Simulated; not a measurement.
# Simulated STM of Pd(221)

Wanted: filled- and empty-state images of Pd(221).

Program: an electronic-structure code. Level of theory: plane-wave DFT, PBE, built-in PAW, in the first sound run; inputs show where later runs differ. Results are calculated unless marked as measured.

### Step 1. Starting point

The cell holds 14 atoms: 14 Pd. Cell: a = 2.751 Å, b = 8.252 Å, c = 25.428 Å, α = 90.0°, β = 90.0°, γ = 90.0°. Vacuum lies along c.

### Step 2. Relaxation

The structure is relaxed first, because levels and dipoles at a surface follow the positions of the outer atoms.

File input.yaml:

```yaml
crystal:
  lattice:
    - [2.75064538, 0.0, 0.0]
    - [0.0, 8.25193614, 0.0]
    - [0.0, 0.0, 25.4283333333]
  atoms:
    - { symbol: Pd, position: [0.5, 0.83333333, 0.3342727928] }
    - { symbol: Pd, position: [0.0, 0.11111111, 0.3597692862] }
    - { symbol: Pd, position: [0.5, 0.38888889, 0.3852657796] }
    - { symbol: Pd, position: [0.0, 0.66666667, 0.4107622731] }
    - { symbol: Pd, position: [0.5, 0.94444444, 0.4362587665] }
    - { symbol: Pd, position: [0.0, 0.22222222, 0.4617552599] }
    - { symbol: Pd, position: [0.5, 0.5, 0.4872517533] }
    - { symbol: Pd, position: [0.0, 0.77777778, 0.5127482467] }
    - { symbol: Pd, position: [0.5, 0.05555556, 0.5382447401] }
    - { symbol: Pd, position: [0.0, 0.33333333, 0.5637412335] }
    - { symbol: Pd, position: [0.5, 0.61111111, 0.5892377269] }
    - { symbol: Pd, position: [0.0, 0.88888889, 0.6147342204] }
    - { symbol: Pd, position: [0.5, 0.16666667, 0.6402307138] }
    - { symbol: Pd, position: [0.0, 0.44444444, 0.6657272072] }
kpoints:
  mp_grid: { grid: [10, 4, 1] }
hamiltonian:
  xc: pbe
scf:
  occupations: { method: fermi_dirac, width: 0.1 }
  convergence: { dr2_threshold: 1.0e-08 }
efield:
  axis: 3
  dipole_correction: true
  ramp_position: 0.97
  ramp_width: 0.06
relax:
  f_tol: 0.015
  max_steps: 90
  constraints: [{ sites: [0, 1, 2, 3] }]
output:
  write_potential: true
  write_density: true
  volumetric_format: npy
```

Launch:

```
> dft run input.yaml --threads 4 --pin off --max-ram 6144MiB --backend cpu --events-out ev --progress --plain --runs-dir out
```

Numbers of over 12 decimals in the logs are rounded to 6 here.

The log of the run:

```text
Engine: dft, aarch64-unknown-linux-gnu
Pseudopotentials: kind: paw
Pseudopotential: Pd, paw, valence charge 18, recommended cutoff 420 eV (normal), Pd.paw
Functional definition: PBE
  parameter kappa = 0.804
  parameter beta = 0.066725
  exchange = pbe_x(kappa = kappa, mu = beta*pi^2/3)
  correlation = pbe_c(beta = beta)
Crystal: 14 atoms, lattice volume = 577.176 Å³
Basis set: ecut = 420 eV, 11359 PW (Γ), exchange–correlation on 40×120×360 points (8 copies of the dense FFT grid, shifted against one another)
Bands: 152, of which v1, the nominal top of the filled ones, is band 126 counted from 1 (125 counted from 0)
Symmetry: 2 space group operations
k-points: 18 of 40 (time reversal used)
Non-local potential: Pd, projectors of the file, l = 0: 2, l = 1: 2, l = 2: 2, l = 3: 1
PAW form: soft (Blöchl's): semilocal exchange-correlation on the pseudo side does not see the compensation charge
PAW one-centre angular grid: Pd, 590 points (default); XC on 64 Gauss nodes
Initial density: superposition of atomic densities (neutral atoms: chi_scale 0, normalization atom), corrected by the library's trained network
Initial wavefunctions: pseudopotential atomic-orbital guess
Functional: x = pbe(κ = 0.804, μ = 0.219515), c = pbe(β = 0.066725)
SCF iter   1: F=—  HF=-97616.076221 eV  |F-HF|=—  |Δ(HF+E_count)|=         —  Δρ=9.31e-3  dr2=3.54e0  ethr=1.77e-3  p=-0.000 e·Å  D=-6.95e-10 V/Å  ΔV_dip=0.00 eV  dr2_dipole=9.36e-9  V_vac-E_F(+/−)=4.71/4.71 eV  ⟨swp⟩=7.3  Hψ=11558  notcnv=0  defer=133
efield: sawtooth ramp at fractional position 0.9700 (set: `efield.ramp_position`, or a place that a band, a saddle search or an elastic batch's reference lends), width 0.0600; the density the first Hamiltonian is built on has a dipole p = -0.000 e·Å; the dipole correction subtracts the counter field D = -6.95e-10 V/Å, which shifts the + side's vacuum level by +0.00 eV against the − side's; the planar-averaged density in the ramp window peaks in size at 5.4e-6 e/Å³
preconditioner: auto → LDOS  [metal: Δε(μ)=0.005 eV  Ē_g=6.925 eV  σ=0.100 eV  W_gap=0.01  n_scr=106 (ndim 8)  ℏωp=18.3 eV  f_vac=0.592  D(μ)=28.05/eV (n_scr^D=268)  β→1.0]
SCF iter   2: F=—  HF=-97616.016942 eV  |F-HF|=—  |Δ(HF+E_count)|=   5.93e-2  Δρ=5.96e-3  dr2=2.97e-1  ethr=1.41e-3  p=-0.000 e·Å  D=-8.14e-5 V/Å  ΔV_dip=0.00 eV  dr2_dipole=2.87e-6  V_vac-E_F(+/−)=5.01/5.01 eV  ⟨swp⟩=2.4  Hψ=3340  notcnv=0  defer=196
SCF iter   3: F=—  HF=-97615.991416 eV  |F-HF|=—  |Δ(HF+E_count)|=   2.55e-2  Δρ=2.08e-3  dr2=1.83e-1  ethr=1.18e-4  p=0.000 e·Å  D=5.16e-5 V/Å  ΔV_dip=-0.00 eV  dr2_dipole=2.28e-6  V_vac-E_F(+/−)=4.94/4.94 eV  ⟨swp⟩=2.0  Hψ=4039  notcnv=0  defer=196
SCF iter   4: F=—  HF=-97615.987413 eV  |F-HF|=—  |Δ(HF+E_count)|=   4.00e-3  Δρ=7.56e-4  dr2=5.63e-3  ethr=7.28e-5  p=-0.000 e·Å  D=-1.08e-5 V/Å  ΔV_dip=0.00 eV  dr2_dipole=1.08e-7  V_vac-E_F(+/−)=4.99/4.99 eV  ⟨swp⟩=1.2  Hψ=2544  notcnv=0  defer=196
SCF iter   5: F=—  HF=-97615.988265 eV  |F-HF|=—  |Δ(HF+E_count)|=   8.52e-4  Δρ=3.05e-4  dr2=1.16e-3  ethr=2.23e-6  p=0.000 e·Å  D=3.35e-6 V/Å  ΔV_dip=-0.00 eV  dr2_dipole=5.06e-8  V_vac-E_F(+/−)=4.98/4.98 eV  ⟨swp⟩=2.0  Hψ=3933  notcnv=0  defer=196
SCF iter   6: F=—  HF=-97615.988465 eV  |F-HF|=—  |Δ(HF+E_count)|=   2.00e-4  Δρ=1.22e-4  dr2=2.30e-4  ethr=4.62e-7  p=0.000 e·Å  D=1.59e-6 V/Å  ΔV_dip=-0.00 eV  dr2_dipole=1.64e-8  V_vac-E_F(+/−)=4.98/4.98 eV  ⟨swp⟩=1.4  Hψ=2595  notcnv=0  defer=196
SCF iter   7: F=—  HF=-97615.988473 eV  |F-HF|=—  |Δ(HF+E_count)|=   8.06e-6  Δρ=5.22e-5  dr2=3.70e-5  ethr=9.13e-8  p=-0.000 e·Å  D=-2.03e-6 V/Å  ΔV_dip=0.00 eV  dr2_dipole=1.32e-9  V_vac-E_F(+/−)=4.98/4.98 eV  ⟨swp⟩=1.4  Hψ=2684  notcnv=0  defer=196
SCF iter   8: F=—  HF=-97615.988578 eV  |F-HF|=—  |Δ(HF+E_count)|=   1.05e-4  Δρ=1.08e-5  dr2=1.48e-6  ethr=1.47e-8  p=0.000 e·Å  D=1.62e-7 V/Å  ΔV_dip=-0.00 eV  dr2_dipole=2.28e-10  V_vac-E_F(+/−)=4.98/4.98 eV  ⟨swp⟩=2.1  Hψ=3491  notcnv=0  defer=196
SCF iter   9: F=—  HF=-97615.988190 eV  |F-HF|=—  |Δ(HF+E_count)|=   3.88e-4  Δρ=5.98e-6  dr2=3.43e-7  ethr=5.88e-10  p=-0.000 e·Å  D=-7.65e-7 V/Å  ΔV_dip=0.00 eV  dr2_dipole=2.00e-11  V_vac-E_F(+/−)=4.98/4.98 eV  ⟨swp⟩=2.0  Hψ=3996  notcnv=0  defer=191
SCF iter  10: F=—  HF=-97615.988190 eV  |F-HF|=—  |Δ(HF+E_count)|=   3.43e-8  Δρ=3.04e-6  dr2=1.29e-7  ethr=1.36e-10  p=0.000 e·Å  D=2.95e-7 V/Å  ΔV_dip=-0.00 eV  dr2_dipole=1.81e-11  V_vac-E_F(+/−)=4.98/4.98 eV  ⟨swp⟩=2.3  Hψ=3927  notcnv=0  defer=191
SCF iter  11: F=—  HF=-97615.988190 eV  |F-HF|=—  |Δ(HF+E_count)|=   8.90e-8  Δρ=1.83e-6  dr2=3.53e-8  ethr=5.14e-11  p=-0.000 e·Å  D=-2.25e-7 V/Å  ΔV_dip=0.00 eV  dr2_dipole=2.48e-12  V_vac-E_F(+/−)=4.98/4.98 eV  ⟨swp⟩=2.1  Hψ=3667  notcnv=0  defer=191
SCF iter  12: F=-97615.988190 eV  HF=-97615.988190 eV  |F-HF|=1.38e-8  |Δ(HF+E_count)|=   4.49e-8  Δρ=6.52e-7  dr2=6.04e-9  ethr=3.97e-12  p=0.000 e·Å  D=7.24e-8 V/Å  ΔV_dip=-0.00 eV  dr2_dipole=6.32e-12  V_vac-E_F(+/−)=4.98/4.98 eV  ⟨swp⟩=9.0  Hψ=17409  notcnv=0
SCF 1 converged in 12 iterations: F = -97615.988190 eV  dr2 = 6.04e-9
  greatest PAW one-centre occupation: 0.999 electrons in one spin orbital (limit 2), on the Pd atom at site 0 (counted from 0), in its partial waves of l = 0
relax step   1: F+E_penalty+E_count = -97615.98818982 eV  Δ(F+E_penalty+E_count) = +0.000e0 eV  max|allowed force component| = 5.223e-1 eV/Å  Δτ_max = 0.0000 Å  (12 SCF iters, accepted)
Initial density: handed on by an earlier stage of this run
Initial wavefunctions: those handed on with the density
iter 1 solved again at ethr=5.59e-4 eV; its pass at ethr=3.10e-3 eV (dr2=1.41e0 eV) is discarded
SCF iter   1: F=—  HF=-97616.322606 eV  |F-HF|=—  |Δ(HF+E_count)|=         —  Δρ=1.32e-2  dr2=1.33e0  ethr=5.59e-4  p=0.000 e·Å  D=6.54e-7 V/Å  ΔV_dip=-0.00 eV  dr2_dipole=2.60e-1  V_vac-E_F(+/−)=4.99/4.99 eV  ⟨swp⟩=1.3  Hψ=9849  notcnv=0  defer=195
efield: sawtooth ramp at fractional position 0.9700 (set: `efield.ramp_position`, or a place that a band, a saddle search or an elastic batch's reference lends), width 0.0600; the density the first Hamiltonian is built on has a dipole p = 0.000 e·Å; the dipole correction subtracts the counter field D = 6.54e-7 V/Å, which shifts the + side's vacuum level by -0.00 eV against the − side's; the planar-averaged density in the ramp window peaks in size at 4.5e-6 e/Å³
preconditioner: auto → LDOS  [metal: Δε(μ)=0.001 eV  Ē_g=6.940 eV  σ=0.100 eV  W_gap=0.00  n_scr=106 (ndim 8)  ℏωp=18.3 eV  f_vac=0.587  D(μ)=27.63/eV (n_scr^D=258)  β→1.0]
[...]
SCF 3 converged in 10 iterations: F = -97616.108810 eV  dr2 = 8.49e-9
relax step   3: F+E_penalty+E_count = -97616.10881036 eV  Δ(F+E_penalty+E_count) = -3.814e-3 eV  max|allowed force component| = 1.899e-2 eV/Å  Δτ_max = 0.0361 Å  (10 SCF iters, accepted)
SCF iter   1: F=—  HF=-97616.112952 eV  |F-HF|=—  |Δ(HF+E_count)|=         —  Δρ=1.64e-3  dr2=9.36e-3  ethr=7.04e-5  p=-0.001 e·Å  D=-3.95e-4 V/Å  ΔV_dip=0.01 eV  dr2_dipole=4.59e-5  V_vac-E_F(+/−)=5.01/5.00 eV  ⟨swp⟩=3.8  Hψ=5538  notcnv=0  defer=195
efield: sawtooth ramp at fractional position 0.9700 (set: `efield.ramp_position`, or a place that a band, a saddle search or an elastic batch's reference lends), width 0.0600; the density the first Hamiltonian is built on has a dipole p = -0.001 e·Å; the dipole correction subtracts the counter field D = -3.95e-4 V/Å, which shifts the + side's vacuum level by +0.01 eV against the − side's; the planar-averaged density in the ramp window peaks in size at 4.2e-6 e/Å³
preconditioner: auto → LDOS  [metal: Δε(μ)=0.002 eV  Ē_g=6.955 eV  σ=0.100 eV  W_gap=0.01  n_scr=106 (ndim 8)  ℏωp=18.3 eV  f_vac=0.586  D(μ)=27.99/eV (n_scr^D=258)  β→1.0]
SCF iter   2: F=—  HF=-97616.110728 eV  |F-HF|=—  |Δ(HF+E_count)|=   2.22e-3  Δρ=7.23e-4  dr2=3.43e-3  ethr=3.71e-6  p=-0.001 e·Å  D=-3.04e-4 V/Å  ΔV_dip=0.01 eV  dr2_dipole=9.99e-5  V_vac-E_F(+/−)=5.01/5.00 eV  ⟨swp⟩=2.9  Hψ=6074  notcnv=0  defer=195
SCF iter   3: F=—  HF=-97616.109645 eV  |F-HF|=—  |Δ(HF+E_count)|=   1.08e-3  Δρ=2.02e-4  dr2=2.53e-4  ethr=1.36e-6  p=-0.001 e·Å  D=-3.83e-4 V/Å  ΔV_dip=0.01 eV  dr2_dipole=1.18e-6  V_vac-E_F(+/−)=5.01/5.00 eV  ⟨swp⟩=2.4  Hψ=4635  notcnv=0  defer=195
SCF iter   4: F=—  HF=-97616.109586 eV  |F-HF|=—  |Δ(HF+E_count)|=   5.84e-5  Δρ=5.82e-5  dr2=4.72e-5  ethr=1.00e-7  p=-0.001 e·Å  D=-4.16e-4 V/Å  ΔV_dip=0.01 eV  dr2_dipole=3.64e-7  V_vac-E_F(+/−)=5.01/5.00 eV  ⟨swp⟩=2.5  Hψ=4524  notcnv=0  defer=195
SCF iter   5: F=—  HF=-97616.109656 eV  |F-HF|=—  |Δ(HF+E_count)|=   6.95e-5  Δρ=2.86e-5  dr2=1.17e-5  ethr=1.87e-8  p=-0.001 e·Å  D=-4.07e-4 V/Å  ΔV_dip=0.01 eV  dr2_dipole=7.85e-9  V_vac-E_F(+/−)=5.01/5.00 eV  ⟨swp⟩=2.1  Hψ=3831  notcnv=0  defer=195
SCF iter   6: F=—  HF=-97616.109277 eV  |F-HF|=—  |Δ(HF+E_count)|=   3.79e-4  Δρ=1.63e-5  dr2=3.47e-6  ethr=4.64e-9  p=-0.001 e·Å  D=-4.11e-4 V/Å  ΔV_dip=0.01 eV  dr2_dipole=1.16e-8  V_vac-E_F(+/−)=5.01/5.00 eV  ⟨swp⟩=1.2  Hψ=2671  notcnv=0  defer=195
SCF iter   7: F=—  HF=-97616.109278 eV  |F-HF|=—  |Δ(HF+E_count)|=   8.59e-7  Δρ=5.89e-6  dr2=5.01e-7  ethr=1.38e-9  p=-0.001 e·Å  D=-4.12e-4 V/Å  ΔV_dip=0.01 eV  dr2_dipole=1.38e-8  V_vac-E_F(+/−)=5.01/5.00 eV  ⟨swp⟩=1.5  Hψ=3001  notcnv=0  defer=195
SCF iter   8: F=—  HF=-97616.109278 eV  |F-HF|=—  |Δ(HF+E_count)|=   2.50e-7  Δρ=1.50e-6  dr2=2.84e-8  ethr=1.99e-10  p=-0.001 e·Å  D=-4.11e-4 V/Å  ΔV_dip=0.01 eV  dr2_dipole=1.81e-10  V_vac-E_F(+/−)=5.01/5.00 eV  ⟨swp⟩=1.9  Hψ=3278  notcnv=0  defer=195
SCF iter   9: F=—  HF=-97616.109278 eV  |F-HF|=—  |Δ(HF+E_count)|=   3.69e-8  Δρ=9.00e-7  dr2=1.10e-8  ethr=3.97e-12  p=-0.001 e·Å  D=-4.11e-4 V/Å  ΔV_dip=0.01 eV  dr2_dipole=3.53e-10  V_vac-E_F(+/−)=5.01/5.00 eV  ⟨swp⟩=8.7  Hψ=16304  notcnv=0
SCF iter  10: F=-97616.109278 eV  HF=-97616.109278 eV  |F-HF|=4.71e-9  |Δ(HF+E_count)|=   2.43e-8  Δρ=4.10e-7  dr2=2.57e-9  ethr=3.97e-12  p=-0.001 e·Å  D=-4.11e-4 V/Å  ΔV_dip=0.01 eV  dr2_dipole=4.56e-11  V_vac-E_F(+/−)=5.01/5.00 eV  ⟨swp⟩=7.7  Hψ=14757  notcnv=0
SCF 4 converged in 10 iterations: F = -97616.109278 eV  dr2 = 2.57e-9
relax step   4: F+E_penalty+E_count = -97616.10927827 eV  Δ(F+E_penalty+E_count) = -4.679e-4 eV  max|allowed force component| = 4.667e-3 eV/Å  Δτ_max = 0.0204 Å  (10 SCF iters, accepted)
NSCF: frozen V_eff on 18 k-points
the band table was solved once a step of the walk had ended and its energy, with any forces and stress, was formed, with the checks that follow a solve (13589 applications of the Hamiltonian). They found nothing against the state; the energy, forces and stress were not computed again (output.eigenvalues in the input reference)
SCF converged after 10 iterations
Free energy (F): -97616.109278 eV
Harris-Foulkes:  -97616.109278 eV  (|F-HF|=4.71e-9)
Internal energy: -97615.211915 eV  (E = F + TS)
E sigma→0 (E₀):  -97615.660597 eV
Entropy (-TS):   -0.897363 eV (-64.097 meV/atom)
Fermi energy:    3.861092 eV
Dipole field:    D = -0.000416 V/Å  (p = -0.001327 e·Å, saw-weighted, corrected)
Work function:   Φ+ = 5.0123 eV   Φ− = 5.0017 eV
Levels:          The Fermi level and band energies are counted from a zero that moves with the ramp; work functions are not
--- Per-component energies (eV) ---
  E_band       = -5862.513083
  E_kinetic    = 7186.070556
  E_local      = -457340.447951  (includes V_loc(G=0)·N_el)
  E_nonlocal   = 3045.801484
  E_hartree    = 224407.174328
  E_xc         = -2352.918442
  E_vxc        = -2950.592635  (∫ρ·V_xc dr)
  E_paw        = -52506.871396  (= ΣΔE_a)
  E_vpaw       = -4617.705956  (= ΣTr[D̂ρ^β])
  E_aug_tail   = 0.003073  (compensation charges beyond the density's cutoff)
  E_efield     = 0.000000  (sawtooth field / dipole correction)
  E_vefield    = 0.009006  (∫n·V_field dr)
  E_ewald      = 179945.976433
  E_smearing   = -0.897363  (= −TS)
  E_closure    = -0.000000  (closes the sum)
  Σ components = -97616.109278   (vs F -97616.109278, Δ=0.00e0)
--- Forces (eV/Å), atoms counted from 1 ---
  atom   1  Pd     0.00000000     0.09675855     0.27357461
  atom   2  Pd     0.00000000     0.09803663     0.02802591
  atom   3  Pd     0.00000000    -0.06427219    -0.09339479
  atom   4  Pd     0.00000000    -0.13929223    -0.20727957
  atom   5  Pd     0.00000000     0.00137053     0.00191918
  atom   6  Pd     0.00000000     0.00466718     0.00148493
  atom   7  Pd     0.00000000     0.00197718    -0.00017927
  atom   8  Pd     0.00000000    -0.00014757     0.00033868
  atom   9  Pd     0.00000000    -0.00243899    -0.00117819
  atom  10  Pd     0.00000000    -0.00278682    -0.00253306
  atom  11  Pd     0.00000000    -0.00145664     0.00002530
  atom  12  Pd     0.00000000     0.00326692    -0.00030115
  atom  13  Pd     0.00000000     0.00268829    -0.00128589
  atom  14  Pd     0.00000000     0.00162621     0.00078869
  max |Σ_I F_I| component: 5.39e-6 eV/Å
--- Band table (eV; the first three rows and the last of 18) ---
  k-point 0: bands = [... 122 lower, 3.5244, 3.5518, 3.5608, 3.5901, 3.6750, 3.7437, 3.7897, 3.8574, ... 22 higher]
  k-point 1: bands = [... 122 lower, 3.5764, 3.5824, 3.6236, 3.7443, 3.7785, 3.8053, 3.8586, 3.9145, ... 22 higher]
  k-point 2: bands = [... 122 lower, 3.5689, 3.6030, 3.6621, 3.6980, 3.7796, 3.8526, 3.8767, 3.8854, ... 22 higher]
  k-point 17: bands = [... 122 lower, 4.0047, 4.0105, 4.1075, 4.1173, 6.2347, 6.2466, 6.3370, 6.3375, ... 22 higher]
--- Relaxed structure (4 steps of the walk, 4 accepted, 0 SCFs on fresh bases) ---
  F+E_penalty+E_count = -97616.10927827 eV   max|allowed force component| = 4.667e-3 eV/Å
  atoms:
    - { symbol: Pd, position: [0.5, 0.83333333, 0.334273] }
    - { symbol: Pd, position: [0.0, 0.11111111, 0.3597692862] }
    - { symbol: Pd, position: [0.5, 0.38888889, 0.3852657796] }
    - { symbol: Pd, position: [0.0, 0.66666667, 0.410762] }
    - { symbol: Pd, position: [0.5, 0.944829, 0.438687] }
    - { symbol: Pd, position: [0.0, 0.225958, 0.464567] }
    - { symbol: Pd, position: [0.5, 0.506886, 0.489658] }
    - { symbol: Pd, position: [0.0, 0.781235, 0.517668] }
    - { symbol: Pd, position: [0.5, 0.060008, 0.542497] }
    - { symbol: Pd, position: [0.0, 0.342305, 0.567577] }
    - { symbol: Pd, position: [0.5, 0.623927, 0.597297] }
    - { symbol: Pd, position: [0.0, 0.897548, 0.622978] }
    - { symbol: Pd, position: [0.5, 0.170388, 0.646567] }
    - { symbol: Pd, position: [0.0, 0.446304, 0.669730] }
```

It took 3.9 min on 4 threads of Arm Neoverse V1, shared host; peak memory 2.3 GiB.

The steps of the relaxation:

```csv
step,energy less that of the first step (eV),largest force component (eV/Å)
1,0.0000,0.5223
2,-0.1168,0.0723
3,-0.1206,0.0190
4,-0.1211,0.0047
```

The run keeps the 2 symmetry operations that it works with, so distortions that break them were not tested.

The atoms that moved most (Å):

```csv
atom,dx,dy,dz,length
Pd11,0.000,0.106,0.205,0.231
Pd12,0.000,0.071,0.210,0.221
Pd13,0.000,0.031,0.161,0.164
Pd8,0.000,0.029,0.125,0.128
Pd10,0.000,0.074,0.098,0.122
Pd9,0.000,0.037,0.108,0.114
Pd14,0.000,0.015,0.102,0.103
Pd7,0.000,0.057,0.061,0.083
```

Numbers from this step:

| Property | Result |
| --- | --- |
| energy at zero smearing | -97615.6606 eV |
| work function, upper face | 5.012 eV |
| dipole along the normal | -0.001327 e·Å |

The relaxation took 4 steps and lowered the energy by 0.12 eV; the largest force on the free atoms ends at 0.0047 eV/Å.

The work function of the upper face is 5.01 eV.

(Continued in part 2 of 3.)

[Logs are printed without paths, hosts, clocks, repeated set-up lines and the standing remarks that a program may print on its own settings, such as how far it seeks lower states.]

[Hosts, paths, dates, database ids (printed as entryN), source tags and the programs' standing remarks are cut or masked in the printed files.]
